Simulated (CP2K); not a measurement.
**Near-edge X-ray absorption of 1,3-dioxolane by TDDFT**

Aim: the absorption lines of gas-phase 1,3-dioxolane (C K edge), atom by atom, and how they depend on functional, basis and the core-level correction.

Method: linear-response TDDFT with core-valence separation, all-electron GAPW, in CP2K 2026.2.

Most raw output is cut from this account.

## (1) The structure

Bond lengths: C1–C2 1.504 Å, C2–O3 1.426 Å, O3–C4 1.431 Å, C1–O5 1.426 Å, C4–O5 1.431 Å, C1–H6 1.095 Å, C1–H7 1.093 Å, C2–H8 1.095 Å, C2–H9 1.093 Å, C4–H10 1.094 Å, C4–H11 1.094 Å. Angles: C1–C2–O3 103.3°, C1–C2–H8 111.6°, C1–C2–H9 113.5°, O3–C2–H8 108.1°, O3–C2–H9 110.8°, H8–C2–H9 109.4°, C2–C1–O5 103.3°, C2–C1–H6 111.6°, C2–C1–H7 113.5°, O5–C1–H6 108.1°, O5–C1–H7 110.8°, H6–C1–H7 109.4°, C2–O3–C4 104.3°, O3–C4–O5 110.3°.

## (2) Relaxing the start structure

The start structure is a rough guess, built from the bonding pattern.

run.inp reads:

```
&GLOBAL
  PROJECT mol
  RUN_TYPE GEO_OPT
  PRINT_LEVEL LOW
  PREFERRED_DIAG_LIBRARY SCALAPACK
&END GLOBAL
&MOTION
  &GEO_OPT
    OPTIMIZER BFGS
    MAX_ITER 60
    MAX_FORCE 6.0E-4
    MAX_DR 6.0E-3
    RMS_DR 3.0E-3
  &END GEO_OPT
&END MOTION
&FORCE_EVAL
  &DFT
    BASIS_SET_FILE_NAME BASIS_MOLOPT_UZH
    POTENTIAL_FILE_NAME POTENTIAL_UZH
    CHARGE 0
    &MGRID
      CUTOFF 320
      REL_CUTOFF 40
    &END MGRID
    &SCF
      EPS_SCF 1.0E-6
      MAX_SCF 60
    &END SCF
    &XC
      &XC_FUNCTIONAL PBE
      &END XC_FUNCTIONAL
    &END XC
  &END DFT
  &SUBSYS
    &CELL
      ABC 11 11 11
      PERIODIC XYZ
    &END CELL
    &TOPOLOGY
      &CENTER_COORDINATES
      &END CENTER_COORDINATES
    &END TOPOLOGY
    &COORD
      C    -0.389200    1.002100    0.098100
      C    -1.004600   -0.369900    0.138300
      O     0.109300   -1.220800    0.402500
      C     1.217900   -0.552400   -0.206600
      O     0.854200    0.783800   -0.565900
      H    -0.175500    1.377500    1.104800
      H    -0.994400    1.734600   -0.441500
      H    -1.424600   -0.651800   -0.833400
      H    -1.769900   -0.480800    0.910400
      H     2.053300   -0.527100    0.499500
      H     1.523400   -1.095000   -1.106200
    &END COORD
    &KIND C
      BASIS_SET TZV2P-MOLOPT-PBE-GTH-q4
      POTENTIAL GTH-PBE-q4
    &END KIND
    &KIND O
      BASIS_SET TZV2P-MOLOPT-PBE-GTH-q6
      POTENTIAL GTH-PBE-q6
    &END KIND
    &KIND H
      BASIS_SET TZV2P-MOLOPT-PBE-GTH-q1
      POTENTIAL GTH-PBE-q1
    &END KIND
  &END SUBSYS
&END FORCE_EVAL
```

Launch:

```bash
OMP_NUM_THREADS=2 cp2k.psmp -i run.inp -o run.out
```

Run time: 1.9 min. Hardware: 2 threads of Arm Neoverse V1, shared host; peak memory 0.74 GiB; 3.2 min of CPU time.

The optimisation converged. Bond lengths (Å): C1–C2 1.520, C1–O5 1.443, C2–O3 1.441, O3–C4 1.433, C4–O5 1.438, C–H 1.096 to 1.104.

## (3) C K edge, PBEh(45%), aug-cc-pVDZ

One atom of each bonding pattern is excited: C1 (bonded to C, O and 2 H), counted 2 times and C4 (bonded to 2 O and 2 H).

run.inp reads:

```
&GLOBAL
  PROJECT mol
  RUN_TYPE ENERGY
  PRINT_LEVEL LOW
  PREFERRED_DIAG_LIBRARY SCALAPACK
&END GLOBAL
&FORCE_EVAL
  &DFT
    BASIS_SET_FILE_NAME EMSL_BASIS_SETS
    POTENTIAL_FILE_NAME POTENTIAL
    AUTO_BASIS RI_XAS MEDIUM
    CHARGE 0
    &MGRID
      CUTOFF 300
      REL_CUTOFF 50
      NGRIDS 5
    &END MGRID
    &QS
      METHOD GAPW
    &END QS
    &POISSON
      PERIODIC NONE
      PSOLVER WAVELET
    &END POISSON
    &SCF
      SCF_GUESS ATOMIC
      EPS_SCF 1.0E-07
      MAX_SCF 60
    &END SCF
    &XC
      &XC_FUNCTIONAL
        &HYB_GGA_XC_PBEH
          _BETA 0.45
        &END HYB_GGA_XC_PBEH
      &END XC_FUNCTIONAL
      &HF
        FRACTION 0.45
        &MEMORY
          MAX_MEMORY 3600
        &END MEMORY
      &END HF
    &END XC
    &XAS_TDP
      &DONOR_STATES
        DEFINE_EXCITED BY_INDEX
        ATOM_LIST 1 4
        STATE_TYPES 1s 1s
        N_SEARCH 5
        LOCALIZE
      &END DONOR_STATES
      TAMM_DANCOFF T
      N_EXCITED 30
      GRID C 150 200
      &KERNEL
        RI_REGION 3
        &XC_FUNCTIONAL
          &HYB_GGA_XC_PBEH
            _BETA 0.45
          &END HYB_GGA_XC_PBEH
        &END XC_FUNCTIONAL
        &EXACT_EXCHANGE
          FRACTION 0.45
        &END EXACT_EXCHANGE
      &END KERNEL
    &END XAS_TDP
    &LOCALIZE
    &END LOCALIZE
  &END DFT
  &SUBSYS
    &CELL
      ABC 12 12 12
      PERIODIC NONE
    &END CELL
    &TOPOLOGY
      &CENTER_COORDINATES
      &END CENTER_COORDINATES
    &END TOPOLOGY
    &COORD
      C    -0.404790    1.016963    0.096744
      C    -1.014256   -0.375265    0.140654
      O     0.131605   -1.197587    0.437828
      C     1.243575   -0.560080   -0.203637
      O     0.858884    0.779757   -0.557714
      H    -0.251937    1.417864    1.114062
      H    -0.964352    1.740119   -0.508616
      H    -1.454818   -0.651398   -0.833596
      H    -1.751239   -0.525990    0.938310
      H     2.083251   -0.563885    0.512056
      H     1.524078   -1.080497   -1.136090
    &END COORD
    &KIND C
      BASIS_SET aug-cc-pVDZ
      POTENTIAL ALL
    &END KIND
    &KIND O
      BASIS_SET aug-cc-pVDZ
      POTENTIAL ALL
    &END KIND
    &KIND H
      BASIS_SET aug-cc-pVDZ
      POTENTIAL ALL
    &END KIND
  &END SUBSYS
&END FORCE_EVAL
```

Run time: 58 s. Hardware: 2 threads; peak memory 1.6 GiB.

169 basis functions. The leading line of an atom is its first one with 35 % of the strongest within 2.5 eV of its lowest line over the strength cut. The first lines with a strength over 0.0015, states within 0.01 eV together:

| atom | energy (eV) | states | strength, one atom |
| --- | --- | --- | --- |
| C1 (bonded to C, O and 2 H), 2 alike | 285.19 | 1 | 0.0271 |
|  | 285.44 | 1 | 0.0218 |
|  | 285.83 | 1 | 0.0227 |
|  | 286.47 | 1 | 0.0017 |
|  | 286.75 | 1 | 0.0042 |
|  | 287.09 | 1 | 0.0065 |
|  | 287.21 | 1 | 0.0044 |
| C4 (bonded to 2 O and 2 H) | 286.36 | 1 | 0.0484 |
|  | 286.40 | 1 | 0.0224 |
|  | 287.10 | 1 | 0.0240 |
|  | 287.72 | 1 | 0.0127 |
|  | 288.10 | 1 | 0.0027 |
|  | 288.17 | 1 | 0.0044 |
|  | 288.62 | 1 | 0.0042 |

On this uncorrected scale the thresholds (GW2X ionisation energy less its shift, from the run below) lie at C1 287.4 and C4 288.5 eV; lines above them are discretised continuum.

Broadened with Gaussians of full width 0.5 eV, alike atoms added (oscillator strength per eV; rows of zeros left out):

| E (eV) | sum | C1 | C4 |
| --- | --- | --- | --- |
| 284.50 | 0.001 | 0.001 | 0.000 |
| 284.75 | 0.013 | 0.013 | 0.000 |
| 285.00 | 0.078 | 0.078 | 0.000 |
| 285.25 | 0.155 | 0.155 | 0.000 |
| 285.50 | 0.139 | 0.139 | 0.000 |
| 285.75 | 0.113 | 0.111 | 0.002 |
| 286.00 | 0.095 | 0.065 | 0.030 |
| 286.25 | 0.130 | 0.017 | 0.113 |
| 286.50 | 0.126 | 0.015 | 0.111 |
| 286.75 | 0.066 | 0.027 | 0.039 |
| 287.00 | 0.083 | 0.041 | 0.042 |
| 287.25 | 0.073 | 0.037 | 0.037 |
| 287.50 | 0.038 | 0.016 | 0.022 |
| 287.75 | 0.055 | 0.029 | 0.027 |
| 288.00 | 0.114 | 0.093 | 0.021 |
| 288.25 | 0.171 | 0.156 | 0.015 |
| 288.50 | 0.118 | 0.102 | 0.016 |
| 288.75 | 0.054 | 0.024 | 0.030 |
| 289.00 | 0.052 | 0.007 | 0.045 |
| 289.25 | 0.065 | 0.012 | 0.053 |
| 289.50 | 0.067 | 0.019 | 0.048 |
| 289.75 | 0.037 | 0.017 | 0.021 |
| 290.00 | 0.022 | 0.008 | 0.015 |
| 290.25 | 0.031 | 0.009 | 0.022 |
| 290.50 | 0.045 | 0.029 | 0.016 |
| 290.75 | 0.057 | 0.048 | 0.009 |
| 291.00 | 0.043 | 0.036 | 0.007 |
| 291.25 | 0.025 | 0.020 | 0.005 |
| 291.50 | 0.012 | 0.009 | 0.004 |
| 291.75 | 0.010 | 0.007 | 0.003 |
| 292.00 | 0.019 | 0.014 | 0.005 |
| 292.25 | 0.022 | 0.015 | 0.006 |
| 292.50 | 0.032 | 0.029 | 0.002 |
| 292.75 | 0.043 | 0.041 | 0.002 |
| 293.00 | 0.032 | 0.021 | 0.011 |

## (4) GW2X correction, C K edge

Changed: GW2X switched on. The orbitals of the earlier run with this functional and basis are copied in, so most of the SCF is skipped.

Edit run.inp of step 3 so:

```diff
@@ -25,3 +25,3 @@
     &SCF
-      SCF_GUESS ATOMIC
+      SCF_GUESS RESTART
       EPS_SCF 1.0E-07
@@ -64,2 +64,4 @@
       &END KERNEL
+      &GW2X
+      &END GW2X
     &END XAS_TDP
```

Run time: 25 s. Hardware: 2 threads; peak memory 1.6 GiB; 44 s of CPU time.

The closing ENERGY line (-266.814 Ha) differs from the SCF total energy (-268.102 Ha); it is printed after the GW2X step and isn't used here.

Against PBEh(45%) in aug-cc-pVDZ, the leading lines move by +6.35 eV (C1, to 291.54) and +6.45 eV (C4, to 292.81).

| atom | GW2X shift (eV) | core ionisation energy (eV) | leading line (eV) | term value (eV) |
| --- | --- | --- | --- | --- |
| C1 | 6.35 | 293.75 | 291.54 | 2.21 |
| C4 | 6.46 | 294.95 | 292.81 | 2.14 |

## (5) Another functional, C K edge

Changed: functional from PBEh(45%) to PBEh(60%).

Edit run.inp of step 3 so:

```diff
@@ -32,3 +32,3 @@
         &HYB_GGA_XC_PBEH
-          _BETA 0.45
+          _BETA 0.60
         &END HYB_GGA_XC_PBEH
@@ -36,3 +36,3 @@
       &HF
-        FRACTION 0.45
+        FRACTION 0.6
         &MEMORY
@@ -57,3 +57,3 @@
           &HYB_GGA_XC_PBEH
-            _BETA 0.45
+            _BETA 0.60
           &END HYB_GGA_XC_PBEH
@@ -61,3 +61,3 @@
         &EXACT_EXCHANGE
-          FRACTION 0.45
+          FRACTION 0.6
         &END EXACT_EXCHANGE
```

The job ended after 57 s (2 threads; peak memory 1.6 GiB; 1.7 min of CPU time).

Against PBEh(45%) in aug-cc-pVDZ, the leading lines move by +4.18 eV (C1, to 289.37) and +3.99 eV (C4, to 290.35); the strength of C1's goes from 0.0271 to 0.0591. The next line of C1 over the strength cut lies 0.68 eV higher, against 0.25.

## (6) Another basis, C K edge

Changed: basis from aug-cc-pVDZ to pc-2.

Edit run.inp of step 3 so:

```diff
@@ -91,3 +91,3 @@
     &KIND C
-      BASIS_SET aug-cc-pVDZ
+      BASIS_SET pc-2
       POTENTIAL ALL
@@ -95,3 +95,3 @@
     &KIND O
-      BASIS_SET aug-cc-pVDZ
+      BASIS_SET pc-2
       POTENTIAL ALL
@@ -99,3 +99,3 @@
     &KIND H
-      BASIS_SET aug-cc-pVDZ
+      BASIS_SET pc-2
       POTENTIAL ALL
```

Run time: 87 s. Hardware: 2 threads; peak memory 2.5 GiB.

Against PBEh(45%) in aug-cc-pVDZ, the leading lines move by -0.09 eV (C1, to 285.10) and -0.12 eV (C4, to 286.24); the strength of C1's goes from 0.0271 to 0.0441. The next line of C1 over the strength cut lies 0.36 eV higher, against 0.25.

| atom | energy (eV) | states | strength, one atom |
| --- | --- | --- | --- |
| C1 (bonded to C, O and 2 H), 2 alike | 285.10 | 1 | 0.0441 |
|  | 285.46 | 1 | 0.0154 |
|  | 285.84 | 1 | 0.0333 |
|  | 286.88 | 1 | 0.0044 |
| C4 (bonded to 2 O and 2 H) | 286.24 | 1 | 0.0566 |
|  | 286.43 | 1 | 0.0301 |
|  | 287.21 | 1 | 0.0391 |
|  | 287.96 | 1 | 0.0059 |

## (7) Full TDDFT, C K edge

Changed: the Tamm–Dancoff approximation dropped. The orbitals of the earlier run with this functional and basis are copied in, so most of the SCF is skipped.

Edit run.inp of step 3 so:

```diff
@@ -25,3 +25,3 @@
     &SCF
-      SCF_GUESS ATOMIC
+      SCF_GUESS RESTART
       EPS_SCF 1.0E-07
@@ -50,3 +50,3 @@
       &END DONOR_STATES
-      TAMM_DANCOFF T
+      TAMM_DANCOFF F
       N_EXCITED 30
```

Elapsed: 23 s, on 2 threads; peak memory 1.6 GiB; 40 s of CPU time.

Against PBEh(45%) in aug-cc-pVDZ, the leading lines stay where they were.

## (8) A changed run, C K edge

In this try the input is made faulty on purpose, to show what that does.

Edit run.inp of step 3 so:

```diff
@@ -91,3 +91,3 @@
     &KIND C
-      BASIS_SET aug-cc-pVDZ
+      BASIS_SET 3-21G*
       POTENTIAL ALL
@@ -95,3 +95,3 @@
     &KIND O
-      BASIS_SET aug-cc-pVDZ
+      BASIS_SET 3-21G*
       POTENTIAL ALL
@@ -99,3 +99,3 @@
     &KIND H
-      BASIS_SET aug-cc-pVDZ
+      BASIS_SET 3-21G*
       POTENTIAL ALL
```

Wall time 23 s (2 threads); peak memory 1 GiB.

The input has a fault: the basis is far too small. Against PBEh(45%) in aug-cc-pVDZ, the leading lines move by -0.84 eV (C1, to 284.35) and -1.07 eV (C4, to 285.29); the strength of C1's goes from 0.0271 to 0.0540. The next line of C1 over the strength cut lies 1.29 eV higher, against 0.25.

| atom | energy (eV) | states | strength, one atom |
| --- | --- | --- | --- |
| C1 (bonded to C, O and 2 H), 2 alike | 284.35 | 1 | 0.0540 |
|  | 285.64 | 1 | 0.0354 |
|  | 285.94 | 1 | 0.0380 |
|  | 287.33 | 1 | 0.0078 |
| C4 (bonded to 2 O and 2 H) | 285.29 | 1 | 0.0619 |
|  | 286.32 | 1 | 0.0537 |
|  | 287.26 | 1 | 0.0574 |
|  | 288.18 | 1 | 0.0025 |

## (9) The C K edge level by level

| level | exact exchange (%) | C1 (eV) | C4 (eV) |
| --- | --- | --- | --- |
| PBEh(45%) | 45 | 285.19 | 286.36 |
| PBEh(60%) | 60 | 289.37 | 290.35 |
| PBEh(45%) + GW2X | 45 | 291.54 | 292.81 |

Leading lines.

## (10) Outcome

```yaml
c_1s_ionisation_energy_pbeh_45_gw2x: C1 293.75 and C4 294.95 eV
c_k_edge_leading_lines_pbeh_45_gw2x: C1 291.54 eV and C4 292.81 eV
```

In words: At the C K edge the leading line of C1 moves from 285.2 eV (PBEh(45%)) to 289.4 eV (PBEh(60%)); with GW2X it lies at 291.5 eV (PBEh(45%)). At PBEh(45%) + GW2X the leading lines run from C1 (bonded to C, O and 2 H) to C4 (bonded to 2 O and 2 H) over 1.27 eV. Lines are vertical, at one geometry, with no vibrational structure. GW2X ionisation energies and lines can be off by 1 to 2 eV either way, and a good line position may hide errors that cancel. These values hold no scalar relativity, about 0.1 eV for C 1s. Rydberg lines, and the discretised continuum above threshold, depend on the basis and the box.

[Logs are printed without paths, hosts, clocks, repeated set-up lines and the standing remarks that a program may print on its own settings, such as how far it seeks lower states.]

[Hosts, paths, dates, database ids (printed as entryN), source tags and the programs' standing remarks are cut or masked in the printed files.]
